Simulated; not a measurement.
## Simulated STM of CO2 on 2H-MoS2, top site

Wanted: filled- and empty-state images of CO2 on 2H-MoS2, top site.

Main program and level: unnamed code; plane-wave DFT, PBE-D4, built-in PAW, in the first sound run; inputs show where later runs differ.

## Step 1: The starting structure

The cell holds 30 atoms: 18 S, 9 Mo, 1 C and 2 O. Its edges and angles: a = 9.540 Å, b = 9.540 Å, c = 23.363 Å, α = 90.0°, β = 90.0°, γ = 120.0°. Vacuum lies along c.

## Step 2: Relaxing the slab

The structure is relaxed first, because levels and dipoles at a surface follow the positions of the outer atoms.

File input.yaml:

```yaml
crystal:
  lattice:
    - [9.54, 0.0, 0.0]
    - [-4.77, 8.2618823521, 0.0]
    - [0.0, 0.0, 23.3625977373]
  atoms:
    - { symbol: S, position: [0.11111111, 0.22222222, 0.3638294035] }
    - { symbol: S, position: [0.11111111, 0.55555556, 0.3638294035] }
    - { symbol: S, position: [0.11111111, 0.88888889, 0.3638294035] }
    - { symbol: S, position: [0.44444444, 0.22222222, 0.3638294035] }
    - { symbol: S, position: [0.44444444, 0.55555556, 0.3638294035] }
    - { symbol: S, position: [0.44444444, 0.88888889, 0.3638294035] }
    - { symbol: S, position: [0.77777778, 0.22222222, 0.3638294035] }
    - { symbol: S, position: [0.77777778, 0.55555556, 0.3638294035] }
    - { symbol: S, position: [0.77777778, 0.88888889, 0.3638294035] }
    - { symbol: Mo, position: [0.0, 0.0, 0.4336546382] }
    - { symbol: Mo, position: [0.0, 0.33333333, 0.4336546382] }
    - { symbol: Mo, position: [0.0, 0.66666667, 0.4336546382] }
    - { symbol: Mo, position: [0.33333333, 0.0, 0.4336546382] }
    - { symbol: Mo, position: [0.33333333, 0.33333333, 0.4336546382] }
    - { symbol: Mo, position: [0.33333333, 0.66666667, 0.4336546382] }
    - { symbol: Mo, position: [0.66666667, 0.0, 0.4336546382] }
    - { symbol: Mo, position: [0.66666667, 0.33333333, 0.4336546382] }
    - { symbol: Mo, position: [0.66666667, 0.66666667, 0.4336546382] }
    - { symbol: S, position: [0.11111111, 0.22222222, 0.5034798728] }
    - { symbol: S, position: [0.11111111, 0.55555556, 0.5034798728] }
    - { symbol: S, position: [0.11111111, 0.88888889, 0.5034798728] }
    - { symbol: S, position: [0.44444444, 0.22222222, 0.5034798728] }
    - { symbol: S, position: [0.44444444, 0.55555556, 0.5034798728] }
    - { symbol: S, position: [0.44444444, 0.88888889, 0.5034798728] }
    - { symbol: S, position: [0.77777778, 0.22222222, 0.5034798728] }
    - { symbol: S, position: [0.77777778, 0.55555556, 0.5034798728] }
    - { symbol: S, position: [0.77777778, 0.88888889, 0.5034798728] }
    - { symbol: C, position: [0.1111111111, 0.2222222222, 0.6361705965] }
    - { symbol: O, position: [0.2346601677, 0.2222222222, 0.6361705965] }
    - { symbol: O, position: [0.9875620545, 0.2222222222, 0.6361705965] }
kpoints:
  mp_grid: { grid: [4, 4, 1] }
hamiltonian:
  xc: pbe
  dispersion: d4
scf:
  occupations: { method: fermi_dirac, width: 0.05 }
  convergence: { dr2_threshold: 1.0e-08 }
efield:
  axis: 3
  dipole_correction: true
  ramp_position: 0.97
  ramp_width: 0.06
relax:
  f_tol: 0.015
  max_steps: 90
  constraints: [{ sites: [0] }]
output:
  write_potential: true
  write_density: true
  volumetric_format: npy
```

Run with:

```bash
> dft run input.yaml --threads 4 --pin off --max-ram 12288MiB --backend cpu --events-out ev --progress --plain --runs-dir out
```

Numbers of over 12 decimals in the logs are rounded to 6 here.

Output:

```text
Engine: dft, aarch64-unknown-linux-gnu
Pseudopotentials: kind: paw
Pseudopotential: S, paw, valence charge 6, recommended cutoff 420 eV (normal), S.paw
Pseudopotential: Mo, paw, valence charge 14, recommended cutoff 420 eV (normal), Mo.paw
Pseudopotential: C, paw, valence charge 4, recommended cutoff 420 eV (normal), C.paw
Pseudopotential: O, paw, valence charge 6, recommended cutoff 420 eV (normal), O.paw
Functional definition: PBE
  parameter kappa = 0.804
  parameter beta = 0.066725
  exchange = pbe_x(kappa = kappa, mu = beta*pi^2/3)
  correlation = pbe_c(beta = beta)
Crystal: 30 atoms, lattice volume = 1841.402 Å³
Basis set: ecut = 420 eV, 35983 PW (Γ), exchange–correlation on 128×128×320 points (8 copies of the dense FFT grid, shifted against one another)
Bands: 155, of which v1, the nominal top of the filled ones, is band 125 counted from 1 (124 counted from 0)
Symmetry: 2 space group operations
Space group: Cm (ITA 8), of the structure as read, at distance tolerance 1.2e-4 Å
k-points: 7 of 16 (time reversal used)
Non-local potential: S, projectors of the file, l = 0: 2, l = 1: 2, l = 2: 2
Non-local potential: Mo, projectors of the file, l = 0: 3, l = 1: 2, l = 2: 2, l = 3: 1
Non-local potential: C, projectors of the file, l = 0: 2, l = 1: 2, l = 2: 1
Non-local potential: O, projectors of the file, l = 0: 2, l = 1: 2, l = 2: 1
PAW form: soft (Blöchl's): semilocal exchange-correlation on the pseudo side does not see the compensation charge
PAW one-centre angular grid: S, 110 points (default); XC on 64 Gauss nodes
PAW one-centre angular grid: Mo, 590 points (default); XC on 64 Gauss nodes
PAW one-centre angular grid: C, 110 points (default); XC on 64 Gauss nodes
PAW one-centre angular grid: O, 110 points (default); XC on 64 Gauss nodes
Initial density: superposition of atomic densities (neutral atoms: chi_scale 0, normalization atom), corrected by the library's trained network
Initial wavefunctions: pseudopotential atomic-orbital guess
Functional: x = pbe(κ = 0.804, μ = 0.219515), c = pbe(β = 0.066725)
SCF iter   1: F=—  HF=-62258.363420 eV  |F-HF|=—  |Δ(HF+E_count)|=         —  Δρ=3.11e-3  dr2=9.73e-2  ethr=1.77e-3  p=-0.104 e·Å  D=-1.03e-2 V/Å  ΔV_dip=0.24 eV  dr2_dipole=4.77e-3  V_vac-E_F(+/−)=5.34/5.10 eV  ⟨swp⟩=7.0  Hψ=4884  notcnv=0
efield: sawtooth ramp at fractional position 0.9700 (set: `efield.ramp_position`, or a place that a band, a saddle search or an elastic batch's reference lends), width 0.0600; the density the first Hamiltonian is built on has a dipole p = -0.104 e·Å; the dipole correction subtracts the counter field D = -1.03e-2 V/Å, which shifts the + side's vacuum level by +0.24 eV against the − side's; the planar-averaged density in the ramp window peaks in size at 3.1e-5 e/Å³
preconditioner: auto → Resta (q_TF=auto, 1.956 Å⁻¹)  ε∞=3.3  [insulator: Δε(μ)=1.673 eV  Ē_g=7.560 eV  σ=0.050 eV  W_gap=1.00  n_scr=212 (ndim 8)  ℏωp=11.4 eV  f_vac=0.678  D(μ)=0.00/eV (n_scr^D=0)  ε∞_Penn≈3.3  vacuum switching on, ρ_ref=4.1e-3 e/Å³]
SCF iter   2: F=—  HF=-62258.414688 eV  |F-HF|=—  |Δ(HF+E_count)|=   5.13e-2  Δρ=1.73e-3  dr2=4.02e-2  ethr=3.89e-5  p=-0.034 e·Å  D=-3.34e-3 V/Å  ΔV_dip=0.08 eV  dr2_dipole=1.32e-3  V_vac-E_F(+/−)=5.20/5.13 eV  ⟨swp⟩=2.0  Hψ=2059  notcnv=0  defer=24
SCF iter   3: F=—  HF=-62258.433974 eV  |F-HF|=—  |Δ(HF+E_count)|=   1.93e-2  Δρ=1.02e-3  dr2=3.69e-2  ethr=1.61e-5  p=-0.048 e·Å  D=-4.74e-3 V/Å  ΔV_dip=0.11 eV  dr2_dipole=5.74e-3  V_vac-E_F(+/−)=5.15/5.04 eV  ⟨swp⟩=2.0  Hψ=1628  notcnv=0  defer=24
SCF iter   4: F=—  HF=-62258.436897 eV  |F-HF|=—  |Δ(HF+E_count)|=   2.92e-3  Δρ=3.62e-4  dr2=4.39e-3  ethr=1.48e-5  p=-0.003 e·Å  D=-3.08e-4 V/Å  ΔV_dip=0.01 eV  dr2_dipole=3.21e-4  V_vac-E_F(+/−)=5.07/5.06 eV  ⟨swp⟩=2.0  Hψ=1406  notcnv=0  defer=24
SCF iter   5: F=—  HF=-62258.437086 eV  |F-HF|=—  |Δ(HF+E_count)|=   1.90e-4  Δρ=1.43e-4  dr2=8.90e-4  ethr=1.76e-6  p=-0.003 e·Å  D=-3.16e-4 V/Å  ΔV_dip=0.01 eV  dr2_dipole=6.86e-7  V_vac-E_F(+/−)=5.06/5.05 eV  ⟨swp⟩=2.0  Hψ=1853  notcnv=0  defer=75
SCF iter   6: F=—  HF=-62258.437038 eV  |F-HF|=—  |Δ(HF+E_count)|=   4.88e-5  Δρ=8.03e-5  dr2=2.72e-4  ethr=3.56e-7  p=-0.002 e·Å  D=-2.04e-4 V/Å  ΔV_dip=0.00 eV  dr2_dipole=2.82e-6  V_vac-E_F(+/−)=5.05/5.04 eV  ⟨swp⟩=2.0  Hψ=1473  notcnv=0  defer=75
SCF iter   7: F=—  HF=-62258.437031 eV  |F-HF|=—  |Δ(HF+E_count)|=   6.15e-6  Δρ=4.26e-5  dr2=8.04e-5  ethr=1.09e-7  p=-0.000 e·Å  D=-4.51e-5 V/Å  ΔV_dip=0.00 eV  dr2_dipole=1.44e-6  V_vac-E_F(+/−)=5.04/5.04 eV  ⟨swp⟩=2.0  Hψ=1372  notcnv=0  defer=75
SCF iter   8: F=—  HF=-62258.436780 eV  |F-HF|=—  |Δ(HF+E_count)|=   2.52e-4  Δρ=1.86e-5  dr2=1.24e-5  ethr=3.21e-8  p=-0.000 e·Å  D=-4.75e-5 V/Å  ΔV_dip=0.00 eV  dr2_dipole=2.91e-7  V_vac-E_F(+/−)=5.04/5.04 eV  ⟨swp⟩=2.0  Hψ=1486  notcnv=0  defer=75
SCF iter   9: F=—  HF=-62258.437505 eV  |F-HF|=—  |Δ(HF+E_count)|=   7.25e-4  Δρ=6.13e-6  dr2=1.17e-6  ethr=4.96e-9  p=-0.000 e·Å  D=-4.40e-6 V/Å  ΔV_dip=0.00 eV  dr2_dipole=1.03e-8  V_vac-E_F(+/−)=5.04/5.04 eV  ⟨swp⟩=2.0  Hψ=1482  notcnv=0  defer=75
SCF iter  10: F=—  HF=-62258.437505 eV  |F-HF|=—  |Δ(HF+E_count)|=   8.11e-9  Δρ=4.05e-6  dr2=6.76e-7  ethr=4.69e-10  p=0.000 e·Å  D=5.25e-6 V/Å  ΔV_dip=-0.00 eV  dr2_dipole=4.69e-9  V_vac-E_F(+/−)=5.04/5.04 eV  ⟨swp⟩=2.0  Hψ=1628  notcnv=0  defer=75
SCF iter  11: F=—  HF=-62258.437505 eV  |F-HF|=—  |Δ(HF+E_count)|=   6.15e-8  Δρ=2.40e-6  dr2=2.23e-7  ethr=2.70e-10  p=0.000 e·Å  D=8.36e-6 V/Å  ΔV_dip=-0.00 eV  dr2_dipole=1.55e-9  V_vac-E_F(+/−)=5.04/5.04 eV  ⟨swp⟩=2.0  Hψ=1428  notcnv=0  defer=75
SCF iter  12: F=—  HF=-62258.437505 eV  |F-HF|=—  |Δ(HF+E_count)|=   8.18e-8  Δρ=9.60e-7  dr2=1.68e-8  ethr=8.90e-11  p=0.000 e·Å  D=1.05e-5 V/Å  ΔV_dip=-0.00 eV  dr2_dipole=7.98e-14  V_vac-E_F(+/−)=5.04/5.04 eV  ⟨swp⟩=2.0  Hψ=1442  notcnv=0  defer=75
SCF iter  13: F=—  HF=-62258.437505 eV  |F-HF|=—  |Δ(HF+E_count)|=   1.14e-7  Δρ=5.23e-7  dr2=1.68e-8  ethr=4.00e-12  p=0.000 e·Å  D=1.03e-5 V/Å  ΔV_dip=-0.00 eV  dr2_dipole=2.52e-9  V_vac-E_F(+/−)=5.04/5.04 eV  ⟨swp⟩=9.0  Hψ=6843  notcnv=0
SCF iter  14: F=-62258.437505 eV  HF=-62258.437505 eV  |F-HF|=5.49e-9  |Δ(HF+E_count)|=   2.54e-8  Δρ=2.59e-7  dr2=2.29e-9  ethr=4.00e-12  p=0.000 e·Å  D=1.22e-5 V/Å  ΔV_dip=-0.00 eV  dr2_dipole=9.11e-15  V_vac-E_F(+/−)=5.04/5.04 eV  ⟨swp⟩=7.0  Hψ=6643  notcnv=0
SCF 1 converged in 14 iterations: F = -62258.437505 eV  dr2 = 2.29e-9
  greatest PAW one-centre occupation: 0.998 electrons in one spin orbital (limit 2), on the Mo atom at site 16 (counted from 0), in its partial waves of l = 0
[...]
SCF iter   4: F=—  HF=-62259.331289 eV  |F-HF|=—  |Δ(HF+E_count)|=   8.62e-6  Δρ=7.79e-6  dr2=1.90e-6  ethr=1.14e-8  p=-0.002 e·Å  D=-2.42e-4 V/Å  ΔV_dip=0.01 eV  dr2_dipole=1.50e-7  V_vac-E_F(+/−)=5.10/5.09 eV  ⟨swp⟩=2.0  Hψ=1387  notcnv=0  defer=90
SCF iter   5: F=—  HF=-62259.332039 eV  |F-HF|=—  |Δ(HF+E_count)|=   7.50e-4  Δρ=8.94e-6  dr2=4.95e-6  ethr=7.61e-10  p=-0.003 e·Å  D=-2.49e-4 V/Å  ΔV_dip=0.01 eV  dr2_dipole=6.46e-8  V_vac-E_F(+/−)=5.10/5.09 eV  ⟨swp⟩=3.0  Hψ=1630  notcnv=0  defer=90
SCF iter   6: F=—  HF=-62259.332038 eV  |F-HF|=—  |Δ(HF+E_count)|=   4.61e-7  Δρ=1.08e-6  dr2=3.74e-8  ethr=7.61e-10  p=-0.003 e·Å  D=-2.60e-4 V/Å  ΔV_dip=0.01 eV  dr2_dipole=3.10e-10  V_vac-E_F(+/−)=5.10/5.09 eV  ⟨swp⟩=2.0  Hψ=1418  notcnv=0  defer=90
SCF iter   7: F=-62259.332038 eV  HF=-62259.332038 eV  |F-HF|=1.01e-9  |Δ(HF+E_count)|=   2.15e-9  Δρ=4.02e-7  dr2=3.97e-9  ethr=4.00e-12  p=-0.003 e·Å  D=-2.61e-4 V/Å  ΔV_dip=0.01 eV  dr2_dipole=7.05e-14  V_vac-E_F(+/−)=5.10/5.09 eV  ⟨swp⟩=9.0  Hψ=7383  notcnv=0
SCF 6 converged in 7 iterations: F = -62259.332038 eV  dr2 = 3.97e-9
relax step   6: F+E_penalty+E_count = -62259.33203848 eV  Δ(F+E_penalty+E_count) = -9.406e-6 eV  max|allowed force component| = 6.575e-4 eV/Å  Δτ_max = 0.0039 Å  (7 SCF iters, accepted)
NSCF: frozen V_eff on 7 k-points
the band table was solved once a step of the walk had ended and its energy, with any forces and stress, was formed, with the checks that follow a solve (5208 applications of the Hamiltonian). They found nothing against the state; the energy, forces and stress were not computed again (output.eigenvalues in the input reference)
WARN: The output density's exchange-correlation potential varies sharply where the density is thin. Do not read a vacuum level from v_tot or v_xc, or from such a field of the output density. On a cell that repeats whose density bears no net charge and no dipole along the vacuum's axis use v_es (v_loc + v_h of the components); under efield.dipole_correction with no amplitude use v_es + v_field, which holds any externa [...]
SCF converged after 7 iterations
Free energy (F): -62259.332038 eV
Harris-Foulkes:  -62259.332038 eV  (|F-HF|=1.01e-9)
Internal energy: -62259.332038 eV  (E = F + TS)
E sigma→0 (E₀):  -62259.332038 eV
Entropy (-TS):   -0.000000 eV (-0.000 meV/atom)
Fermi energy:    -0.704835 eV
Dipole field:    D = -0.000260 V/Å  (p = -0.002650 e·Å, saw-weighted, corrected)
Work function:   Φ+ = 5.0964 eV   Φ− = 5.0903 eV
Levels:          The Fermi level and band energies are counted from a zero that moves with the ramp; work functions are not
--- Per-component energies (eV) ---
  E_band       = -4344.795180
  E_kinetic    = 6334.026745
  E_local      = -183015.218946  (includes V_loc(G=0)·N_el)
  E_nonlocal   = 1916.787599
  E_hartree    = 87880.784922
  E_xc         = -3595.560925
  E_vxc        = -3883.466785  (∫ρ·V_xc dr)
  E_paw        = -40029.270769  (= ΣΔE_a)
  E_vpaw       = -1458.407167  (= ΣTr[D̂ρ^β])
  E_aug_tail   = 0.005255  (compensation charges beyond the density's cutoff)
  E_efield     = 0.000000  (sawtooth field / dipole correction)
  E_vefield    = -0.085667  (∫n·V_field dr)
  E_ewald      = 68258.288887
  E_disp       = -9.174806  (pairwise vdW)
  E_smearing   = -0.000000  (= −TS)
  E_closure    = 0.000000  (closes the sum)
  Σ components = -62259.332038   (vs F -62259.332038, Δ=0.00e0)
--- Forces (eV/Å), atoms counted from 1 ---
  atom   1  S     -0.00000000    -0.00103413     0.00148524
  atom   2  S      0.00003778    -0.00005711    -0.00003313
  atom   3  S     -0.00003563    -0.00001196    -0.00013195
  atom   4  S     -0.00002100     0.00005469    -0.00008398
  atom   5  S     -0.00003778    -0.00005711    -0.00003313
  atom   6  S     -0.00000000    -0.00001120     0.00002168
  atom   7  S      0.00002100     0.00005469    -0.00008398
  atom   8  S     -0.00000000    -0.00002271    -0.00000667
  atom   9  S      0.00003563    -0.00001196    -0.00013195
  atom  10  Mo    -0.00000000     0.00001696    -0.00047739
  atom  11  Mo    -0.00011610     0.00006037    -0.00021988
  atom  12  Mo     0.00002145    -0.00007242    -0.00002267
  atom  13  Mo    -0.00001618    -0.00007545     0.00000317
  atom  14  Mo     0.00011610     0.00006037    -0.00021988
  atom  15  Mo    -0.00000000    -0.00003626    -0.00002821
  atom  16  Mo     0.00001618    -0.00007545     0.00000317
  atom  17  Mo    -0.00000000    -0.00000851    -0.00000150
  atom  18  Mo    -0.00002145    -0.00007242    -0.00002267
  atom  19  S     -0.00000000    -0.00010007     0.00026647
  atom  20  S     -0.00008040    -0.00004300    -0.00005099
  atom  21  S     -0.00006440     0.00003200     0.00001849
  atom  22  S     -0.00004724     0.00002834    -0.00000420
  atom  23  S      0.00008040    -0.00004300    -0.00005099
  atom  24  S     -0.00000000     0.00005673    -0.00004969
  atom  25  S      0.00004724     0.00002834    -0.00000420
  atom  26  S     -0.00000000     0.00006903    -0.00007794
  atom  27  S      0.00006440     0.00003200     0.00001849
  atom  28  C     -0.00000000     0.00050947    -0.00065751
  atom  29  O      0.00021521     0.00035775     0.00029102
  atom  30  O     -0.00021521     0.00035775     0.00029102
  max |Σ_I F_I| component: 1.42e-5 eV/Å
--- Band table (eV; the first three rows and the last of 7) ---
  k-point 0: bands = [... 121 lower, -2.5222, -1.5810, -1.5807, -1.5438, 0.0987, 0.0988, 0.6573, 0.6636, ... 26 higher]
  k-point 1: bands = [... 121 lower, -2.2727, -1.7751, -1.7748, -1.5970, 0.3466, 0.3467, 0.5008, 0.5044, ... 26 higher]
  k-point 2: bands = [... 121 lower, -2.0617, -2.0605, -1.8376, -1.8338, 0.3958, 0.4003, 0.6589, 0.6595, ... 26 higher]
  k-point 6: bands = [... 121 lower, -2.0681, -2.0658, -1.8847, -1.7439, 0.5416, 0.5456, 0.5662, 0.5707, ... 26 higher]
--- Relaxed structure (6 steps of the walk, 6 accepted, 0 SCFs on fresh bases) ---
  F+E_penalty+E_count = -62259.33203848 eV   max|allowed force component| = 6.575e-4 eV/Å
  atoms:
    - { symbol: S, position: [0.111111, 0.222222, 0.363829] }
    - { symbol: S, position: [0.111155, 0.555766, 0.363928] }
    - { symbol: S, position: [0.111166, 0.888768, 0.363934] }
    - { symbol: S, position: [0.444565, 0.222134, 0.363882] }
    - { symbol: S, position: [0.444612, 0.555766, 0.363928] }
    - { symbol: S, position: [0.444451, 0.888903, 0.364002] }
    - { symbol: S, position: [0.777569, 0.222134, 0.363882] }
    - { symbol: S, position: [0.777813, 0.555626, 0.364006] }
    - { symbol: S, position: [0.777601, 0.888768, 0.363934] }
    - { symbol: Mo, position: [-0.000115188, -0.000230375, 0.430484] }
    - { symbol: Mo, position: [-0.000212162, 0.333423, 0.430465] }
    - { symbol: Mo, position: [3.6681696742868475e-5, 0.666696, 0.430651] }
    - { symbol: Mo, position: [0.333346, 8.673769691973741e-5, 0.430623] }
    - { symbol: Mo, position: [0.333636, 0.333423, 0.430465] }
    - { symbol: Mo, position: [0.333306, 0.666611, 0.430618] }
    - { symbol: Mo, position: [0.666740, 8.673769691973741e-5, 0.430623] }
    - { symbol: Mo, position: [0.666631, 0.333262, 0.430595] }
    - { symbol: Mo, position: [0.666659, 0.666696, 0.430651] }
    - { symbol: S, position: [0.111166, 0.222333, 0.496687] }
    - { symbol: S, position: [0.111025, 0.555341, 0.497277] }
    - { symbol: S, position: [0.111101, 0.889019, 0.497281] }
    - { symbol: S, position: [0.444458, 0.222317, 0.497266] }
    - { symbol: S, position: [0.444316, 0.555341, 0.497277] }
    - { symbol: S, position: [0.444463, 0.888926, 0.497269] }
    - { symbol: S, position: [0.777859, 0.222317, 0.497266] }
    - { symbol: S, position: [0.777739, 0.555479, 0.497288] }
    - { symbol: S, position: [0.777918, 0.889019, 0.497281] }
    - { symbol: C, position: [0.111521, 0.223041, 0.635233] }
    - { symbol: O, position: [0.234229, 0.223026, 0.635379] }
    - { symbol: O, position: [0.988797, 0.223026, 0.635379] }
```

Elapsed: 5.8 min, on 4 threads of Arm Neoverse V2, shared host; peak memory 5.5 GiB; 23 min of CPU time.

This run has no spin polarisation, although Mo can carry a moment.

The steps of the relaxation:

```csv
step,energy less that of the first step (eV),largest force component (eV/Å)
1,0.0000,1.4751
2,-0.6123,0.8316
3,-0.8901,0.1447
4,-0.8944,0.0623
5,-0.8945,0.0165
6,-0.8945,0.0007
```

Forces are held to the 2 operations that the run works with; a distortion that breaks them can't arise in this run.

The atoms that moved most (Å):

```csv
atom,dx,dy,dz,length
S19,0.000,0.001,-0.159,0.159
S25,0.000,0.001,-0.145,0.145
S22,0.000,0.001,-0.145,0.145
S24,0.000,0.000,-0.145,0.145
S20,0.000,-0.002,-0.145,0.145
S23,0.000,-0.002,-0.145,0.145
S27,0.001,0.001,-0.145,0.145
S21,-0.001,0.001,-0.145,0.145
```

This step gave:

```
dipole along the normal : -0.002650 e·Å
```

The relaxation took 6 steps and lowered the energy by 0.89 eV; the largest force on the free atoms ends at 6.6e-4 eV/Å.

The gap is 1.64 eV.

(Continued in part 2 of 3.)

[Logs are printed without paths, hosts, clocks, repeated set-up lines and the standing remarks that a program may print on its own settings, such as how far it seeks lower states.]

[Hosts, paths, dates, database ids (printed as entryN), source tags and the programs' standing remarks are cut or masked in the printed files.]
